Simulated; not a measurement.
# CdS monolayer: modes against uniaxial strain along the armchair direction, normal to a, with the width clamped

Wanted: the shifts of the zone-centre modes of CdS monolayer with strain.

Program: an electronic-structure code. Level of theory: DFT PBE, scalar-relativistic, plane waves, PAW; PAW set soft_1. Results are calculated unless marked as measured.

## Step 1: The starting structure

The cell holds 2 atoms: 1 Cd and 1 S. Cell: a = 4.240 Å, b = 4.240 Å, c = 23.800 Å, α = 90.0°, β = 90.0°, γ = 120.0°. Vacuum lies along c. The height across the vacuum is the one that the program set for its solve, not the one typed.

## Step 2: Relaxation

Harmonic phonons are second derivatives at a point where the forces vanish, and they are wanted at zero stress, so atoms and cell are relaxed first. The program lengthens the typed cell of 20.0 Å along the normal to 23.8 Å, as its cut-off of the electrostatics needs, and moves no atom.

File input.yaml:

```yaml
crystal:
  lattice:
    - [4.24, 0.0, 0.0]
    - [-2.12, 3.67195, 0.0]
    - [0.0, 0.0, 20.0]
  atoms:
    - { symbol: Cd, position: [0.333333, 0.666667, 0.5] }
    - { symbol: S, position: [0.666667, 0.333333, 0.5] }
  periodic: [true, true, false]
kpoints:
  mp_grid: { grid: [9, 9, 1] }
hamiltonian:
  xc: pbe
  pseudopotentials: { kind: paw, paw: { folder: soft_1 } }
scf:
  occupations: { method: gaussian, width: 0.02 }
output:
  forces: true
  stress: true
  eigenvalues: true
  write_density: true
  write_potential: true
  elf: true
  volumetric_format: npy
relax:
  adjacent_minimum: "off"
  f_tol: 0.005
  max_steps: 80
  cell: { stress_2d_tol: 0.02 }
```

Launch:

```bash
dft run input.yaml --threads 4 --pin off --max-ram 16384MiB --backend cpu --events-out ev --progress --plain --runs-dir out
```

Numbers of over 12 decimals in the logs are rounded to 6 here.

What it wrote:

```text
Warning: crystal.periodic: the lattice vector that does not repeat stood 0.000° off the slab's normal, 20.000 Å along it as the deck builds it. The run solves the slab on a vector along the normal, 23.800 Å long, with every atom where it was (on the deck's vector they left 20.00 Å outside them, and the widest stretch free of ions among them is 0.00 Å). A fractional position that the run reports is one of the run's ce [...]
Warning: the atoms were moved onto the symmetric positions of the space group found under crystal.symmetry.tolerance 1.0e-5 (fractional; no operation is sought that the atoms, as they stand in a round, miss by more than twice it, and no atom is moved by as much as it), and the run uses the moved positions. Before a round's move an operation carried an atom to 4.24e-6 Å from where it should land, the largest such dist [...]
crystal.periodic: the lattice vector that does not repeat stood 0.000° off the slab's normal, 20.000 Å along it as the deck builds it. The run solves the slab on a vector along the normal, 23.800 Å long, with every atom where it was (on the deck's vector they left 20.00 Å outside them, and the widest stretch free of ions among them is 0.00 Å). A fractional position that the run reports is one of the run's cell, which [...]
Engine: dft, aarch64-unknown-linux-gnu
Pseudopotentials: kind: paw
Pseudopotential: Cd, paw, valence charge 20, recommended cutoff 420 eV (normal), soft_1/Cd.paw
Pseudopotential: S, paw, valence charge 6, recommended cutoff 420 eV (normal), soft_1/S.paw
Functional definition: PBE
  parameter kappa = 0.804
  parameter beta = 0.066725
  exchange = pbe_x(kappa = kappa, mu = beta*pi^2/3)
  correlation = pbe_c(beta = beta)
Crystal: 2 atoms, lattice volume = 370.544 Å³
Basis set: ecut = 420 eV, 7225 PW (Γ), exchange–correlation on 60×60×320 points (8 copies of the dense FFT grid, shifted against one another)
Bands: 17, of which v1, the nominal top of the filled ones, is band 13 counted from 1 (12 counted from 0)
Symmetry: 12 space group operations
Space group: P-6m2 (ITA 187), of the structure as read, at distance tolerance 7.2e-5 Å
k-points: 12 of 81 (time reversal used)
Non-local potential: Cd, projectors of the file, l = 0: 3, l = 1: 2, l = 2: 2, l = 3: 1
Non-local potential: S, projectors of the file, l = 0: 2, l = 1: 2, l = 2: 1
PAW form: soft (Blöchl's): semilocal exchange-correlation on the pseudo side does not see the compensation charge
PAW one-centre angular grid: Cd, 590 points (default); XC on 64 Gauss nodes
PAW one-centre angular grid: S, 110 points (default); XC on 64 Gauss nodes
Initial density: superposition of atomic densities (neutral atoms: chi_scale 0, normalization atom)
Initial wavefunctions: pseudopotential atomic-orbital guess
Functional: x = pbe(κ = 0.804, μ = 0.219515), c = pbe(β = 0.066725)
SCF iter   1: F=—  HF=-9158.190015 eV  |F-HF|=—  |Δ(HF+E_count)|=         —  Δρ=1.70e-2  dr2=2.47e0  ethr=3.10e-3  ⟨swp⟩=13.4  Hψ=1757  notcnv=0
preconditioner: auto → Resta (q_TF=auto, 1.752 Å⁻¹)  ε∞=1.5  [insulator: Δε(μ)=2.376 eV  Ē_g=11.166 eV  σ=0.020 eV  W_gap=1.00  n_scr=30 (ndim 8)  ℏωp=8.2 eV  f_vac=0.806  D(μ)=0.00/eV (n_scr^D=0)  ε∞_Penn≈1.5  vacuum switching on, ρ_ref=9.0e-3 e/Å³]
SCF iter   2: F=—  HF=-9157.437038 eV  |F-HF|=—  |Δ(HF+E_count)|=   7.53e-1  Δρ=7.33e-3  dr2=1.38e-1  ethr=3.10e-3  ⟨swp⟩=4.0  Hψ=550  notcnv=0
SCF iter   3: F=—  HF=-9157.406522 eV  |F-HF|=—  |Δ(HF+E_count)|=   3.05e-2  Δρ=2.91e-3  dr2=2.89e-2  ethr=5.30e-4  ⟨swp⟩=3.7  Hψ=589  notcnv=0
SCF iter   4: F=—  HF=-9157.404840 eV  |F-HF|=—  |Δ(HF+E_count)|=   1.68e-3  Δρ=1.39e-3  dr2=5.30e-3  ethr=1.11e-4  ⟨swp⟩=3.1  Hψ=376  notcnv=0
SCF iter   5: F=—  HF=-9157.403543 eV  |F-HF|=—  |Δ(HF+E_count)|=   1.30e-3  Δρ=2.12e-4  dr2=1.25e-4  ethr=2.04e-5  ⟨swp⟩=3.4  Hψ=573  notcnv=0
SCF iter   6: F=—  HF=-9157.403602 eV  |F-HF|=—  |Δ(HF+E_count)|=   5.97e-5  Δρ=3.07e-5  dr2=3.16e-6  ethr=4.79e-7  ⟨swp⟩=2.8  Hψ=408  notcnv=0
SCF iter   7: F=—  HF=-9157.403480 eV  |F-HF|=—  |Δ(HF+E_count)|=   1.23e-4  Δρ=3.65e-6  dr2=4.89e-8  ethr=3.85e-10  ⟨swp⟩=18.2  Hψ=2518  notcnv=0
SCF iter   8: F=-9157.403480 eV  HF=-9157.403480 eV  |F-HF|=6.91e-11  |Δ(HF+E_count)|=   3.20e-8  Δρ=8.74e-7  dr2=1.76e-9  ethr=1.88e-10  ⟨swp⟩=9.8  Hψ=1612  notcnv=0
SCF 1 converged in 8 iterations: F = -9157.403480 eV  dr2 = 1.76e-9
  greatest PAW one-centre occupation: 1.000 electrons in one spin orbital (limit 2), on the Cd atom at site 0 (counted from 0), in its partial waves of l = 0
relax step   1: F+E_penalty+E_count = -9157.40347981 eV  Δ(F+E_penalty+E_count) = +0.000e0 eV  max|allowed force component| = 1.110e-16 eV/Å  Δτ_max = 0.0000 Å  P = +0.179 N/m  Ω = 370.544 Å³  fix = [c, alpha, beta]  reactions: c +0.000 N/m  (8 SCF iters, dr2 threshold 1.00e-7 eV, accepted)
Crystal: 2 atoms, lattice volume = 371.632 Å³
Basis set: ecut = 420 eV, 7249 PW (Γ), exchange–correlation on 60×60×320 points (8 copies of the dense FFT grid, shifted against one another)
Initial density: handed on by an earlier stage of this run
Initial wavefunctions: those handed on with the density
iter 1 solved again at ethr=8.46e-8 eV; its pass at ethr=3.10e-3 eV (dr2=2.20e-5 eV) is discarded
SCF iter   1: F=—  HF=-9157.403819 eV  |F-HF|=—  |Δ(HF+E_count)|=         —  Δρ=6.33e-5  dr2=2.53e-5  ethr=8.46e-8  ⟨swp⟩=4.1  Hψ=1548  notcnv=0
preconditioner: auto → Resta (q_TF=auto, 1.751 Å⁻¹)  ε∞=1.5  [insulator: Δε(μ)=1.636 eV  Ē_g=11.375 eV  σ=0.020 eV  W_gap=1.00  n_scr=30 (ndim 8)  ℏωp=8.2 eV  f_vac=0.815  D(μ)=0.00/eV (n_scr^D=0)  ε∞_Penn≈1.5  vacuum switching on, ρ_ref=9.4e-3 e/Å³]
SCF iter   2: F=—  HF=-9157.403808 eV  |F-HF|=—  |Δ(HF+E_count)|=   1.13e-5  Δρ=2.09e-5  dr2=1.57e-6  ethr=8.46e-8  ⟨swp⟩=2.1  Hψ=313  notcnv=0
SCF iter   3: F=—  HF=-9157.403807 eV  |F-HF|=—  |Δ(HF+E_count)|=   4.34e-7  Δρ=1.01e-5  dr2=3.52e-7  ethr=6.04e-9  ⟨swp⟩=2.9  Hψ=382  notcnv=0
SCF iter   4: F=—  HF=-9157.403807 eV  |F-HF|=—  |Δ(HF+E_count)|=   4.20e-9  Δρ=4.27e-6  dr2=8.70e-8  ethr=3.07e-10  ⟨swp⟩=16.2  Hψ=1994  notcnv=0
SCF iter   5: F=-9157.403807 eV  HF=-9157.403807 eV  |F-HF|=1.21e-9  |Δ(HF+E_count)|=   1.87e-8  Δρ=9.88e-7  dr2=4.65e-9  ethr=3.07e-10  ⟨swp⟩=11.6  Hψ=1480  notcnv=0
SCF 2 converged in 5 iterations: F = -9157.403807 eV  dr2 = 4.65e-9
relax step   2: F+E_penalty+E_count = -9157.40380748 eV  Δ(F+E_penalty+E_count) = -3.277e-4 eV  max|allowed force component| = 2.591e-16 eV/Å  Δτ_max = 0.0000 Å  P = +0.069 N/m  Ω = 371.632 Å³  energy of the carried Pulay correction = -2.540e-5 eV  fix = [c, alpha, beta]  reactions: c +0.000 N/m  (5 SCF iters, dr2 threshold 7.99e-8 eV, accepted)
Crystal: 2 atoms, lattice volume = 372.320 Å³
iter 1 solved again at ethr=3.44e-8 eV; its pass at ethr=3.10e-3 eV (dr2=8.95e-6 eV) is discarded
SCF iter   1: F=—  HF=-9157.403862 eV  |F-HF|=—  |Δ(HF+E_count)|=         —  Δρ=4.01e-5  dr2=1.03e-5  ethr=3.44e-8  ⟨swp⟩=4.1  Hψ=1533  notcnv=0
preconditioner: auto → Resta (q_TF=auto, 1.751 Å⁻¹)  ε∞=1.5  [insulator: Δε(μ)=1.631 eV  Ē_g=11.368 eV  σ=0.020 eV  W_gap=1.00  n_scr=30 (ndim 8)  ℏωp=8.2 eV  f_vac=0.815  D(μ)=0.00/eV (n_scr^D=0)  ε∞_Penn≈1.5  vacuum switching on, ρ_ref=9.4e-3 e/Å³]
SCF iter   2: F=—  HF=-9157.403855 eV  |F-HF|=—  |Δ(HF+E_count)|=   7.17e-6  Δρ=1.36e-5  dr2=6.66e-7  ethr=3.44e-8  ⟨swp⟩=2.0  Hψ=312  notcnv=0
SCF iter   3: F=—  HF=-9157.403854 eV  |F-HF|=—  |Δ(HF+E_count)|=   1.64e-7  Δρ=6.59e-6  dr2=1.52e-7  ethr=2.56e-9  ⟨swp⟩=3.1  Hψ=396  notcnv=0
SCF iter   4: F=—  HF=-9157.403854 eV  |F-HF|=—  |Δ(HF+E_count)|=   6.51e-9  Δρ=2.77e-6  dr2=3.75e-8  ethr=5.85e-10  ⟨swp⟩=2.5  Hψ=313  notcnv=0
SCF iter   5: F=-9157.403854 eV  HF=-9157.403854 eV  |F-HF|=1.29e-9  |Δ(HF+E_count)|=   5.27e-9  Δρ=5.94e-7  dr2=1.79e-9  ethr=4.59e-11  ⟨swp⟩=15.1  Hψ=1783  notcnv=0
SCF 3 converged in 5 iterations: F = -9157.403854 eV  dr2 = 1.79e-9
relax step   3: F+E_penalty+E_count = -9157.40385449 eV  Δ(F+E_penalty+E_count) = -4.701e-5 eV  max|allowed force component| = 1.110e-16 eV/Å  Δτ_max = 0.0000 Å  P = +0.001 N/m  Ω = 372.320 Å³  energy of the carried Pulay correction = -4.143e-5 eV  fix = [c, alpha, beta]  reactions: c +0.000 N/m  (5 SCF iters, dr2 threshold 1.19e-8 eV, accepted)
Initial wavefunctions: pseudopotential atomic-orbital guess (no wavefunctions were taken with the density)
iter 1 solved again at ethr=7.56e-7 eV; its pass at ethr=3.10e-3 eV (dr2=1.96e-4 eV) is discarded
SCF iter   1: F=—  HF=-9157.403713 eV  |F-HF|=—  |Δ(HF+E_count)|=         —  Δρ=1.75e-5  dr2=3.06e-8  ethr=7.56e-7  ⟨swp⟩=5.5  Hψ=2597  notcnv=0
eigensolver tolerance schedule: the retry pair's looser diagonalisation over-reported the residual by 6427.02 of it (diagonalisation noise at an unbounded share of the residual, at the tolerance the schedule requests for it); recorded, not acted on — ethr = c·dr2/N_el stays at c = 1.0e-1
preconditioner: auto → Resta (q_TF=auto, 1.751 Å⁻¹)  ε∞=1.5  [insulator: Δε(μ)=1.632 eV  Ē_g=11.353 eV  σ=0.020 eV  W_gap=1.00  n_scr=30 (ndim 8)  ℏωp=8.2 eV  f_vac=0.815  D(μ)=0.00/eV (n_scr^D=0)  ε∞_Penn≈1.5  vacuum switching on, ρ_ref=9.3e-3 e/Å³]
SCF iter   2: F=—  HF=-9157.403782 eV  |F-HF|=—  |Δ(HF+E_count)|=   6.90e-5  Δρ=8.74e-6  dr2=8.78e-9  ethr=1.18e-10  ⟨swp⟩=4.8  Hψ=661  notcnv=0
SCF iter   3: F=—  HF=-9157.403885 eV  |F-HF|=—  |Δ(HF+E_count)|=   1.03e-4  Δρ=1.62e-6  dr2=2.82e-9  ethr=3.38e-11  ⟨swp⟩=4.1  Hψ=495  notcnv=0
SCF iter   4: F=—  HF=-9157.403893 eV  |F-HF|=—  |Δ(HF+E_count)|=   7.48e-6  Δρ=4.42e-7  dr2=2.17e-10  ethr=1.08e-11  ⟨swp⟩=2.5  Hψ=293  notcnv=0
SCF iter   5: F=—  HF=-9157.403894 eV  |F-HF|=—  |Δ(HF+E_count)|=   1.28e-6  Δρ=1.46e-7  dr2=6.35e-11  ethr=1.00e-12  ⟨swp⟩=3.0  Hψ=409  notcnv=0
SCF iter   6: F=—  HF=-9157.403894 eV  |F-HF|=—  |Δ(HF+E_count)|=   1.04e-8  Δρ=3.69e-8  dr2=4.57e-12  ethr=1.00e-12  ⟨swp⟩=2.7  Hψ=356  notcnv=0
iter 7 met the thresholds in force, and the SCF goes on: an eigenvalue changes by 1.69 meV, over its tolerance of 1.00 meV (output.eigenvalues, Limitations)
SCF iter   7: F=-9157.403894 eV  HF=-9157.403894 eV  |F-HF|=1.62e-9  |Δ(HF+E_count)|=   3.08e-9  Δρ=9.47e-9  dr2=2.72e-13  ethr=1.00e-12  ⟨swp⟩=12.9  Hψ=1245  notcnv=0
SCF iter   8: F=-9157.403894 eV  HF=-9157.403894 eV  |F-HF|=2.66e-10  |Δ(HF+E_count)|=   1.34e-9  Δρ=9.63e-10  dr2=2.29e-15  ethr=1.00e-12  ⟨swp⟩=5.1  Hψ=933  notcnv=0
SCF 4 converged in 8 iterations: F = -9157.403894 eV  dr2 = 2.29e-15
relax step   4: F+E_penalty+E_count = -9157.40389411 eV  Δ(F+E_penalty+E_count) = -3.962e-5 eV  max|allowed force component| = 1.110e-16 eV/Å  Δτ_max = 0.0000 Å  P = +0.001 N/m  Ω = 372.320 Å³  fix = [c, alpha, beta]  reactions: c +0.000 N/m  stress off target by 8.26e-4 N/m on what of the cell is left free  SCF on the basis re-selected at this cell (its energy is not comparable with the rows above)  (8 SCF iters)
basis re-selected at this cell: Δ(F+E_penalty+E_count) = -3.962e-5 eV, ΔP = -0.000 N/m vs the last step (what re-selecting the basis moved, of the pressure what is left beyond the Pulay correction that the steps carried, after the strain that the cell walked since its last selection, with what the two solves' SCF thresholds leave and, on support functions, any second-order correction that the steps lacked; it is no m [...]
SCF converged after 8 iterations
an eigenvalue changed by more than its tolerance at an iteration that met the thresholds in force, so the SCF went on 1 time: the last check found none over its tolerance
Free energy (F): -9157.403894 eV
Harris-Foulkes:  -9157.403894 eV  (|F-HF|=2.66e-10)
Internal energy: -9157.403894 eV  (E = F + TS)
E sigma→0 (E₀):  -9157.403894 eV
Fermi energy:    -4.958651 eV
--- Per-component energies (eV) ---
  E_band       = -830.447866
  E_kinetic    = 545.093781
  E_local      = -24907.603596  (includes V_loc(G=0)·N_el)
  E_nonlocal   = 154.117462
  E_hartree    = 12111.022735
  E_xc         = -244.863366
  E_vxc        = -277.836979  (∫ρ·V_xc dr)
  E_paw        = -4707.409608  (= ΣΔE_a)
  E_vpaw       = -566.264349  (= ΣTr[D̂ρ^β])
  E_aug_tail   = 0.000342  (compensation charges beyond the density's cutoff)
  E_ewald      = 7892.238355
  E_smearing   = -0.000000  (= −TS)
  E_closure    = -0.000000  (closes the sum)
  Σ components = -9157.403894   (vs F -9157.403894, Δ=0.00e0)
--- Forces (eV/Å), atoms counted from 1 ---
  atom   1  Cd     0.00000000    -0.00000000     0.00000000
  atom   2  S      0.00000000     0.00000000     0.00000000
  max |Σ_I F_I| component: 7.40e-17 eV/Å
--- 2D stress c σ (N/m, compression-positive) ---
        0.000826       0.000000       0.000000
        0.000000       0.000826       0.000000
        0.000000       0.000000       0.000000
  P = ½ c Tr σ = 0.0008 N/m
--- Band table (eV; the first three rows and the last of 12) ---
  k-point 0: bands = [... 9 lower, -12.6910, -6.9604, -5.7749, -5.7749, -4.1426, -0.6294 (-0.6311°), -0.3987, 0.5293]
  k-point 1: bands = [... 9 lower, -12.6787, -6.8649, -6.5040, -5.9549, -3.4803, -0.6002 (-0.6011°), -0.2568, 0.6066]
  k-point 2: bands = [... 9 lower, -12.6444, -7.6470, -6.6079, -6.3720, -2.5938, -0.6200 (-0.6201°), 0.0567, 0.8422]
  k-point 11: bands = [... 9 lower, -12.3495, -9.1965, -8.1934, -5.8707, -1.0107, -0.4090, 1.5681, 2.0285]
  ° read free of the cell's end (the report's vacuum.weakly_bound_levels)
--- Relaxed structure (3 steps of the walk, 3 accepted, 1 SCFs on fresh bases) ---
  F+E_penalty+E_count = -9157.40389411 eV   max|allowed force component| = 1.110e-16 eV/Å   (the final SCF, on the basis selected at the relaxed cell)
  cell:  # Å, volume = 372.3197 Å³
    - [4.250150, 0.0, 0.0]
    - [-2.125075, 3.680738, 0.0]
    - [0.0, 0.0, 23.8]
  atoms:
    - { symbol: Cd, position: [0.333333, 0.666667, 0.420168] }
    - { symbol: S, position: [0.666667, 0.333333, 0.420168] }
```

Wall time 11 s (4 threads of Arm Neoverse V1, shared host); peak memory 0.61 GiB.

Relaxation path:

```tsv
step	energy less that of the first step (eV)	largest force component (eV/Å)	volume (Å³)
1	0.0000	0.0000	370.54
2	-0.0003	0.0000	371.63
3	-0.0004	0.0000	372.32
4*	-0.0004	0.0000	372.32
```

Relaxation steps marked * repeat the geometry before them on a plane-wave basis chosen anew for their cell, so energy and pressure can jump there.

Forces are held to the 12 operations that the run works with; a distortion that breaks them can't arise in this run.

```tsv
cell as run	before	after	change
a (Å)	4.240	4.250	+0.2 %
b (Å)	4.240	4.250	+0.2 %
```

Final coordinates:

```
Cd S
1.0
     4.25015    0.00000    0.00000
    -2.12507    3.68074    0.00000
     0.00000    0.00000   23.80000
Cd S
1 1
Direct
  0.33333 0.66667 0.42017
  0.66667 0.33333 0.42017
```

Numbers from this step:

```yaml
gap_on_the_k_mesh: 1.632 eV
area_per_atom: 7.822 Å²
```

ELF in the ab plane at fractional z = 0.420, with atoms of Cd and S within 0.2 Å of it. It is the smooth field of the valence electrons, not physical close to the nuclei.

Values, 14 rows by 14 columns, each cell a mean:
```
0.02 0.04 0.10 0.16 0.18 0.19 0.20 0.20 0.19 0.18 0.15 0.09 0.03 0.02
0.06 0.09 0.15 0.19 0.25 0.30 0.31 0.28 0.24 0.18 0.14 0.08 0.05 0.04
0.14 0.15 0.21 0.30 0.42 0.55 0.53 0.37 0.28 0.19 0.15 0.15 0.15 0.15
0.22 0.18 0.28 0.45 0.73 0.86 0.68 0.38 0.25 0.19 0.27 0.35 0.38 0.34
0.27 0.21 0.35 0.64 0.93 0.89 0.60 0.30 0.21 0.34 0.54 0.62 0.61 0.53
0.28 0.22 0.39 0.65 0.79 0.61 0.36 0.22 0.38 0.69 0.76 0.76 0.77 0.67
0.28 0.22 0.35 0.46 0.47 0.34 0.22 0.38 0.72 0.81 0.72 0.74 0.83 0.73
0.28 0.20 0.28 0.31 0.27 0.22 0.38 0.78 0.78 0.44 0.26 0.56 0.83 0.74
0.28 0.18 0.21 0.21 0.20 0.37 0.69 0.79 0.44 0.06 0.07 0.52 0.82 0.69
0.24 0.16 0.15 0.17 0.30 0.62 0.79 0.60 0.14 0.02 0.21 0.67 0.77 0.57
0.15 0.11 0.11 0.19 0.42 0.68 0.77 0.61 0.35 0.36 0.61 0.75 0.64 0.39
0.07 0.05 0.08 0.22 0.47 0.69 0.79 0.80 0.78 0.79 0.77 0.66 0.42 0.20
0.02 0.02 0.07 0.22 0.44 0.64 0.75 0.80 0.79 0.73 0.60 0.40 0.18 0.06
0.01 0.02 0.08 0.19 0.32 0.41 0.45 0.47 0.46 0.41 0.31 0.18 0.07 0.02
```
Columns run along a (4.3 Å), rows up along b (4.3 Å). Atoms in or near the plane, at fractional coordinates: Cd at (0.33, 0.67), S at (0.67, 0.33).

Valence density in the ab plane at fractional z = 0.420, with atoms of Cd and S within 0.2 Å of it. It is the smooth field of the valence electrons, not physical close to the nuclei.

Ten steps, logarithmic in the rise over the least value, from '_' (0 e/Å³) to '@' (23 e/Å³), each cell a mean:
```
________..::::::::..________
______..--++++==::..________
____..==**%%##**--..________
__..==##@@@@%%**--..________
..::++%%@@@@%%++::..........
::--**%%@@%%**--::::::::::::
::--**####++--::::--------::
::::--==--::::------------::
....::::....::----::::----::
..______....::--::..----::..
________..::----------::..__
________..::::------::..____
________....::----::..______
________....::::::....______
```
Columns run along a (4.3 Å), rows up along b (4.3 Å). Atoms in or near the plane, at fractional coordinates: Cd at (0.33, 0.67), S at (0.67, 0.33).

Electrostatic potential energy in the ab plane at fractional z = 0.420, with atoms of Cd and S within 0.2 Å of it. With pseudopotentials it is smooth inside the atoms' cores, unlike the true potential.

Values in eV, 14 rows by 14 columns, each cell a mean:
```
 -1  -1  -2  -4  -7 -12 -16 -15 -11  -6  -3  -2  -1  -1
 -1  -2  -4  -9 -18 -25 -27 -25 -17  -7  -4  -2  -1  -1
 -2  -4 -10 -22 -30 -34 -34 -29 -20  -8  -3  -2  -1  -1
 -3  -8 -21 -31 -37 -40 -36 -29 -18  -6  -3  -2  -2  -2
 -6 -14 -28 -36 -42 -41 -35 -25 -13  -5  -4  -4  -4  -4
 -9 -19 -30 -36 -38 -35 -29 -17  -8  -8 -12 -14 -11  -7
-10 -20 -29 -32 -32 -28 -19  -9 -12 -24 -34 -34 -20 -10
 -8 -15 -22 -24 -21 -14  -8 -14 -33 -45 -46 -46 -28 -11
 -6  -8 -12 -11  -9  -6  -9 -30 -44 -38 -40 -46 -24  -8
 -4  -4  -4  -4  -4  -6 -15 -42 -43 -36 -43 -37 -13  -5
 -2  -2  -2  -2  -3  -7 -19 -43 -46 -45 -38 -18  -6  -2
 -1  -1  -1  -1  -2  -7 -16 -33 -37 -30 -16  -6  -2  -1
 -1  -1  -1  -1  -2  -5  -9 -14 -14  -9  -5  -2  -1  -1
 -1  -1  -1  -2  -3  -5  -7  -8  -7  -5  -3  -2  -1  -1
```
Columns run along a (4.3 Å; values clipped at the 3rd and 97th percentile), rows up along b (4.3 Å). Atoms in or near the plane, at fractional coordinates: Cd at (0.33, 0.67), S at (0.67, 0.33).

(Continued in part 2 of 3.)

[Logs are printed without paths, hosts, clocks, repeated set-up lines and the standing remarks that a program may print on its own settings, such as how far it seeks lower states.]

[Hosts, paths, dates, database ids (printed as entryN), source tags and the programs' standing remarks are cut or masked in the printed files.]
